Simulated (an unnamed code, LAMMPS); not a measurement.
# Liquid Na2CO3 at 1100 K (108 atoms) in motion, part 2 of 2

How do the atoms of liquid Na2CO3 at 1100 K (108 atoms) move, and what local order do they keep?

unnamed code; Kohn-Sham DFT, PBE, PAW (set soft_2), plane waves.

The cell: 18 C, 54 O and 36 Na. The network of bonds at the start is that of the classical potential that made the cell. Sampling is at Γ alone, for a cell whose shortest periodic width is 12 Å.

So far, density (g/cm³): step 5 (structure statistics late in the run) 1.99.

## 6. Single point at the last frame

The last frame is solved again with fuller output, to read the electronic structure of a thermally displaced geometry.

input.yaml reads:

```yaml
crystal:
  lattice:
    - [11.6842, 0.0, 0.0]
    - [0.0, 11.6842, 0.0]
    - [0.0, 0.0, 11.6842]
  atoms:
    - { symbol: C, position: [0.59449, 0.7225, 0.03731] }
    - { symbol: O, position: [0.67755, 0.80278, 0.07859] }
    - { symbol: O, position: [0.5944, 0.65068, 0.95564] }
    - { symbol: O, position: [0.50882, 0.7206, 0.11075] }
    - { symbol: C, position: [0.43268, 0.78253, 0.71363] }
    - { symbol: O, position: [0.33106, 0.74676, 0.75371] }
    - { symbol: O, position: [0.51523, 0.82416, 0.78282] }
    - { symbol: O, position: [0.4537, 0.75123, 0.6096] }
    - { symbol: C, position: [0.50468, 0.57142, 0.32104] }
    - { symbol: O, position: [0.58065, 0.63692, 0.36503] }
    - { symbol: O, position: [0.52368, 0.48369, 0.24258] }
    - { symbol: O, position: [0.3967, 0.58928, 0.35465] }
    - { symbol: C, position: [0.23304, 0.30996, 0.22584] }
    - { symbol: O, position: [0.14944, 0.23908, 0.19202] }
    - { symbol: O, position: [0.23286, 0.41638, 0.20476] }
    - { symbol: O, position: [0.29652, 0.26549, 0.30951] }
    - { symbol: C, position: [0.63459, 0.33809, 0.89162] }
    - { symbol: O, position: [0.57757, 0.33129, 0.98439] }
    - { symbol: O, position: [0.67713, 0.44434, 0.85883] }
    - { symbol: O, position: [0.67242, 0.25452, 0.8272] }
    - { symbol: C, position: [0.82223, 0.84371, 0.45104] }
    - { symbol: O, position: [0.82047, 0.84894, 0.34546] }
    - { symbol: O, position: [0.80082, 0.74326, 0.49459] }
    - { symbol: O, position: [0.86146, 0.93142, 0.51278] }
    - { symbol: C, position: [0.15634, 0.83571, 0.13503] }
    - { symbol: O, position: [0.06614, 0.78845, 0.16931] }
    - { symbol: O, position: [0.18185, 0.94886, 0.15964] }
    - { symbol: O, position: [0.23412, 0.77491, 0.08714] }
    - { symbol: C, position: [0.24798, 0.51669, 0.93013] }
    - { symbol: O, position: [0.23955, 0.41652, 0.88406] }
    - { symbol: O, position: [0.32189, 0.54793, 0.98549] }
    - { symbol: O, position: [0.17186, 0.58683, 0.8964] }
    - { symbol: C, position: [0.01928, 0.26586, 0.71169] }
    - { symbol: O, position: [0.98938, 0.15635, 0.71123] }
    - { symbol: O, position: [0.11408, 0.30497, 0.64564] }
    - { symbol: O, position: [0.9409, 0.33746, 0.74471] }
    - { symbol: C, position: [0.49039, 0.97925, 0.33453] }
    - { symbol: O, position: [0.49989, 0.08392, 0.28208] }
    - { symbol: O, position: [0.58375, 0.94509, 0.38617] }
    - { symbol: O, position: [0.40447, 0.90485, 0.33393] }
    - { symbol: C, position: [0.33112, 0.065, 0.96047] }
    - { symbol: O, position: [0.36171, 0.1507, 0.02029] }
    - { symbol: O, position: [0.38991, 0.97368, 0.96213] }
    - { symbol: O, position: [0.2353, 0.06334, 0.88276] }
    - { symbol: C, position: [0.85736, 0.14555, 0.0744] }
    - { symbol: O, position: [0.92326, 0.16316, 0.98146] }
    - { symbol: O, position: [0.7757, 0.2157, 0.08164] }
    - { symbol: O, position: [0.87231, 0.07361, 0.15532] }
    - { symbol: C, position: [0.78032, 0.33709, 0.44312] }
    - { symbol: O, position: [0.82378, 0.24236, 0.49456] }
    - { symbol: O, position: [0.75648, 0.43546, 0.51227] }
    - { symbol: O, position: [0.7601, 0.33298, 0.3334] }
    - { symbol: C, position: [0.90024, 0.50591, 0.07844] }
    - { symbol: O, position: [0.93343, 0.5162, 0.97689] }
    - { symbol: O, position: [0.93088, 0.41682, 0.13666] }
    - { symbol: O, position: [0.83724, 0.58752, 0.13107] }
    - { symbol: C, position: [0.19065, 0.99382, 0.53979] }
    - { symbol: O, position: [0.14935, 0.89128, 0.54179] }
    - { symbol: O, position: [0.28321, 0.02448, 0.61417] }
    - { symbol: O, position: [0.15482, 0.0676, 0.46278] }
    - { symbol: C, position: [0.44473, 0.36978, 0.60592] }
    - { symbol: O, position: [0.48701, 0.2769, 0.56519] }
    - { symbol: O, position: [0.49674, 0.43822, 0.68442] }
    - { symbol: O, position: [0.34548, 0.4029, 0.58332] }
    - { symbol: C, position: [0.10823, 0.5838, 0.45629] }
    - { symbol: O, position: [0.03759, 0.50794, 0.39038] }
    - { symbol: O, position: [0.09697, 0.59199, 0.56495] }
    - { symbol: O, position: [0.16923, 0.657, 0.40579] }
    - { symbol: C, position: [0.87698, 0.84867, 0.83576] }
    - { symbol: O, position: [0.97757, 0.85616, 0.78721] }
    - { symbol: O, position: [0.85651, 0.76696, 0.90516] }
    - { symbol: O, position: [0.80131, 0.93956, 0.81802] }
    - { symbol: Na, position: [0.33117, 0.17339, 0.48757] }
    - { symbol: Na, position: [0.05557, 0.9338, 0.30217] }
    - { symbol: Na, position: [0.0832, 0.72729, 0.93983] }
    - { symbol: Na, position: [0.49554, 0.51954, 0.8723] }
    - { symbol: Na, position: [0.0663, 0.04944, 0.01473] }
    - { symbol: Na, position: [0.33016, 0.61672, 0.16601] }
    [... 24 atom lines left out ...]
    - { symbol: Na, position: [0.71985, 0.07665, 0.44079] }
    - { symbol: Na, position: [0.71222, 0.41387, 0.14847] }
    - { symbol: Na, position: [0.38264, 0.77267, 0.9572] }
    - { symbol: Na, position: [0.64265, 0.92764, 0.9245] }
    - { symbol: Na, position: [0.80263, 0.6133, 0.34786] }
    - { symbol: Na, position: [0.03879, 0.77244, 0.62184] }
kpoints:
  mp_grid: { grid: [1, 1, 1] }
hamiltonian:
  xc: pbe
scf:
  occupations: { method: fixed }
output:
  forces: true
  stress: true
  populations: true
  dos:
    method: { smearing: { sigma: 0.1 } }
    de: 0.1
    projected: { site_lists: { C: [C], Na: [Na], O: [O] } }
  eigenvalues: true
  write_density: true
  write_potential: true
  volumetric_format: npy
```

Started as:

```console
> dft run input.yaml --threads 4 --pin off --max-ram 8192MiB --backend cpu --events-out ev --progress --plain --runs-dir out
```

Elapsed: 32 s, on 4 threads of Arm Neoverse V2, shared host; peak memory 2.2 GiB.

The program notes that the exchange-correlation potential is rough where the density is thin.

Read from the output:

```yaml
free_energy: -88702.8971 eV
free_energy_per_atom: -821.3231 eV/atom
scf_cycles: 10
pressure: -0.842 GPa
r_m_s_force_component: 1.536 eV/Å
longest_force: 12.52 eV/Å
fermi_energy: 3.132 eV
spacing_of_highest_filled_and_lowest_empty_level: 1.829 eV
spilling_of_the_projection: 0.006233
```

Neighbours are counted within 3.09 Å (O-Na), 1.73 Å (O-C), the cutoffs taken from the dynamics.

Length of the force by element and coordination:

| element | coordination | atoms | mean length of the force (eV/Å) | spread | least | most |
| --- | --- | --- | --- | --- | --- | --- |
| C | all | 18 | 3.39 | 2.10 | 0.929 | 10.5 |
| Na | all | 36 | 0.730 | 0.414 | 0.0723 | 1.90 |
| Na | 3 | 1 | 0.675 | 0 | 0.675 | 0.675 |
| Na | 4 | 9 | 0.716 | 0.379 | 0.286 | 1.70 |
| Na | 5 | 11 | 0.555 | 0.280 | 0.0723 | 1.01 |
| Na | 6 | 13 | 0.908 | 0.479 | 0.202 | 1.90 |
| Na | 7 | 2 | 0.614 | 0.352 | 0.261 | 0.966 |
| O | all | 54 | 2.30 | 1.76 | 0.169 | 12.5 |
| O | 2 | 1 | 1.97 | 0 | 1.97 | 1.97 |
| O | 3 | 4 | 1.86 | 0.603 | 0.854 | 2.46 |
| O | 4 | 23 | 2.12 | 1.20 | 0.330 | 4.52 |
| O | 5 | 22 | 2.61 | 2.40 | 0.169 | 12.5 |
| O | 6 | 4 | 2.12 | 0.748 | 1.42 | 3.36 |

Löwdin charges by element and coordination (they lack the spilled electrons, 0.042 e an atom on average):

| element | coordination | atoms | mean charge (e) | spread | least | most |
| --- | --- | --- | --- | --- | --- | --- |
| C | all | 18 | 0.624 | 0.0258 | 0.587 | 0.676 |
| Na | all | 36 | 0.790 | 0.0112 | 0.770 | 0.818 |
| Na | 3 | 1 | 0.793 | 0 | 0.793 | 0.793 |
| Na | 4 | 9 | 0.796 | 0.0105 | 0.782 | 0.817 |
| Na | 5 | 11 | 0.795 | 0.0103 | 0.782 | 0.818 |
| Na | 6 | 13 | 0.783 | 0.007 | 0.770 | 0.794 |
| Na | 7 | 2 | 0.774 | 1.0e-4 | 0.774 | 0.774 |
| O | all | 54 | -0.651 | 0.0545 | -0.789 | -0.543 |
| O | 2 | 1 | -0.595 | 0 | -0.595 | -0.595 |
| O | 3 | 4 | -0.646 | 0.0455 | -0.705 | -0.578 |
| O | 4 | 23 | -0.640 | 0.0495 | -0.735 | -0.565 |
| O | 5 | 22 | -0.666 | 0.0576 | -0.789 | -0.543 |
| O | 6 | 4 | -0.654 | 0.0543 | -0.731 | -0.597 |

Density of states as counts of states in windows of 1 eV (from the Fermi level), total and the larger projections:

| from (eV) | to (eV) | total | O p | Na s | C p | O s |
| --- | --- | --- | --- | --- | --- | --- |
| -10 | -9 | 6.8 | 3.7 | 0.3 | 0.0 | 1.9 |
| -9 | -8 | 25.1 | 13.8 | 0.9 | 0.2 | 7.1 |
| -8 | -7 | 40.2 | 25.3 | 0.8 | 8.1 | 4.9 |
| -7 | -6 | 58.8 | 37.3 | 0.7 | 14.1 | 5.8 |
| -6 | -5 | 13.1 | 8.1 | 0.1 | 3.6 | 1.1 |
| -5 | -4 | 0.0 | 0.0 | 0.0 | 0.0 | 0.0 |
| -4 | -3 | 52.7 | 49.8 | 1.8 | 0.2 | 0.2 |
| -3 | -2 | 76.1 | 73.5 | 1.1 | 0.2 | 0.1 |
| -2 | -1 | 39.1 | 38.3 | 0.2 | 0.1 | 0.0 |
| -1 | 0 | 11.4 | 11.3 | 0.1 | 0.0 | 0.0 |
| 0 | 1 | 0.6 | 0.6 | 0.0 | 0.0 | 0.0 |
| 1 | 2 | 2.0 | 0.1 | 1.4 | 0.1 | 0.4 |
| 2 | 3 | 7.6 | 1.6 | 3.4 | 1.5 | 0.4 |
| 3 | 4 | 22.6 | 4.9 | 9.2 | 5.3 | 1.0 |
| 4 | 5 | 33.8 | 8.0 | 11.5 | 8.9 | 1.0 |

With fixed occupations the program's Fermi level is the highest filled level; weight inside the gap is the broadening of levels at its edges.

Between -26 and -10 eV lie 324 more states.

The stored curve holds about 648 of the 720 electrons; the rest, give or take the few that broadening carries across the Fermi level, lie in deeper levels below its range.

The levels nearest the highest filled one (over half full), pooled over k-points and spins:

| level less the highest filled one (eV) | occupation |
| --- | --- |
| -0.725 | 2 |
| -0.709 | 2 |
| -0.642 | 2 |
| -0.527 | 2 |
| -0.475 | 2 |
| 0 | 2 |
| 1.83 | 0 |
| 2.64 | 0 |
| 2.73 | 0 |
| 2.85 | 0 |
| 3.00 | 0 |
| 3.12 | 0 |

Valence density in the ac plane at fractional y = 0.581, with atoms of C and O and Na within 0.2 Å of it. It is the smooth field of the valence electrons, not physical close to the nuclei.

Ten steps, logarithmic in the rise over the least value, from '0' (0 e/Å³) to '9' (16 e/Å³), each cell a mean:
```
100123333566420001233211465212332
001256653343210011222111688411221
001367763211000232111001355200000
000245532100000122100000000000000
000011110000000000000000000000000
000000000000000000000000000000000
000000000010000000000000000000000
000000001576200000000000000000000
012321003898500001210000000000000
136763101576300037862000000000000
147764100111000048983000000000000
135653100000000025641000000000000
124554210000000000110000000000000
234554310001232111221100001000001
233333210013675433443200136520001
122111110024776555543210168730001
011100000013555445432100135420000
015641000001122233210000001100000
048983000133200111100000001221000
037872000377510000000000024553100
001210000266410000000000136775310
000000000122100000000000025665310
000000001233100000000000012332221
100000012465410000111100011112332
```
Columns run along a (11.7 Å), rows up along c (11.7 Å). Atoms in or near the plane, at fractional coordinates: C at (0.50, 0.32), O at (0.40, 0.35), O at (0.17, 0.90), O at (0.84, 0.13), C at (0.11, 0.46), O at (0.10, 0.56), Na at (0.31, 0.63), Na at (0.55, 0.56), Na at (0.10, 0.21).

Electrostatic potential energy in the ac plane at fractional y = 0.581, with atoms of C and O and Na within 0.2 Å of it. With pseudopotentials it is smooth inside the atoms' cores, unlike the true potential.

Ten even steps from '0' (-44 eV) to '9' (8 eV), each cell a mean:
```
999998888523799999999998745799889
999962257778999889999998401689999
999940048899998777899999755899999
999985589999998877899999988999999
998999999999999888999999999999999
988899999999999999999999999999999
999999999888899999999999999999999
999999988534789999999999999999999
999899987100589988788999999999999
984138998423788862137899999999999
971017998888888850016899999999999
985137999999999885468999999999999
972004899999999998899999999999999
984015899999989999999999998899999
988778999998424777778999864578999
999999999997101300468999840168999
999899999999656300489999875588999
986468899999999866899999998899999
860006888877899999999999999999999
862027888621589999999999998558999
987778888743689999999999994004899
999999999888899999999999996226889
999999999988999999999999999888899
999999999744899999999999988999999
```
Columns run along a (11.7 Å; values clipped at the 3rd and 97th percentile), rows up along c (11.7 Å). Atoms in or near the plane, at fractional coordinates: C at (0.50, 0.32), O at (0.40, 0.35), O at (0.17, 0.90), O at (0.84, 0.13), C at (0.11, 0.46), O at (0.10, 0.56), Na at (0.31, 0.63), Na at (0.55, 0.56), Na at (0.10, 0.21).

Mean Löwdin charges: C +0.62, Na +0.79, O -0.65 e (they miss 0.62 % of the electrons, so they add up to more than the cell's charge). The largest share in the top eV of filled states is O p (99 % of the projected weight), and in the lowest eV of empty states Na s (49 % of the projected weight).

The surroundings of O66, which has 6 bonded neighbours where the commonest count for O is 4, nearest first, numbered as they follow in the input and with coordinates relative to it.

| atom | x | y | z | distance (Å) | bonds | Löwdin charge (e) | Fx | Fy | Fz (eV/Å) |
| --- | --- | --- | --- | --- | --- | --- | --- | --- | --- |
| O66 | 0.00 | 0.00 | 0.00 | 0.00 | 6 | -0.73 | 2.41 | 1.86 | 1.42 |
| C65 | 0.83 | 0.89 | 0.77 | 1.44 | 3 | 0.61 | -2.70 | -0.06 | -2.21 |
| Na85 | -0.79 | -0.77 | 1.79 | 2.11 | 6 | 0.79 | -0.72 | -0.76 | 0.79 |
| O68 | 1.54 | 1.74 | 0.18 | 2.33 | 4 | -0.57 | 0.53 | -0.46 | -1.20 |
| O67 | 0.69 | 0.98 | 2.04 | 2.37 | 5 | -0.64 | -0.23 | -1.16 | 1.56 |
| Na97 | 0.68 | 0.85 | -2.11 | 2.37 | 5 | 0.80 | -0.41 | 0.06 | 0.36 |
| Na80 | -0.91 | -2.38 | -1.36 | 2.89 | 4 | 0.82 | -0.12 | -0.43 | 0.26 |
| Na107 | -2.75 | 1.23 | -0.50 | 3.05 | 6 | 0.78 | -0.24 | -0.37 | 0.17 |
| Na82 | 3.00 | -0.71 | 0.26 | 3.09 | 6 | 0.79 | -0.50 | -0.17 | -0.74 |
| O15 | 2.28 | -1.07 | -2.17 | 3.32 | 6 | -0.61 | 0.26 | 0.90 | -1.06 |
| O55 | -1.25 | -1.06 | -2.96 | 3.39 | 5 | -0.67 | 0.11 | 0.12 | 0.05 |
| C49 | -3.01 | -2.00 | 0.62 | 3.66 | 3 | 0.59 | -0.66 | 0.55 | 0.94 |
| O51 | -3.28 | -0.85 | 1.42 | 3.68 | 5 | -0.70 | 1.43 | -2.79 | -3.12 |

The column of bonds counts only the pairs O-Na within 3.09 Å, O-C within 1.73 Å; other neighbours, such as metal atoms beside each other in a compound, aren't counted, and periodic images can show an atom twice.

## 7. What came out

| Quantity | Value |
| --- | --- |
| mean temperature, second half | 1224 K |
| temperature swing, second half | 123.2 K |
| slope of the conserved energy against time, by least squares | -0.854 meV/atom/ps |
| free energy per atom | -821.3231 eV/atom |
| pressure | -0.842 GPa |
| r.m.s. force component | 1.536 eV/Å |
| gap (highest filled to lowest empty level) | 1.829 eV |
| wall time of the 3 DFT runs | 39 min |

In words: Over the second half of 176 fs the temperature averages 1224 K with swings of 123 K r.m.s. The conserved energy stays within 0.83 meV/atom, peak to peak. The count of bonds goes from 245 in the first frame to 240 in the last, by one set of cutoffs: 48 pairs passed out of them and 43 came within. The run spans 0.18 ps, too short for its means to be equilibrium values. Counting bonds as in the table, all C atoms have 3, 36 % of Na atoms have 6 and 43 % of O atoms have 4 bonded neighbours. The highest filled and lowest empty levels differ by 1.83 eV (at Γ alone); a semilocal functional tends to put such gaps too low. In a disordered cell it changes from sample to sample and from frame to frame.

What to keep in mind: The starting topology of bonds comes from the classical model; in DFT 48 of its 245 bonded pairs passed out of the cutoffs and 43 came within them. The pressure of a single frame lacks the kinetic term, about 1.1 GPa here.

[Logs are printed without paths, hosts, clocks, repeated set-up lines and the standing remarks that a program may print on its own settings, such as how far it seeks lower states.]

[Hosts, paths, dates, database ids (printed as entryN), source tags and the programs' standing remarks are cut or masked in the printed files.]
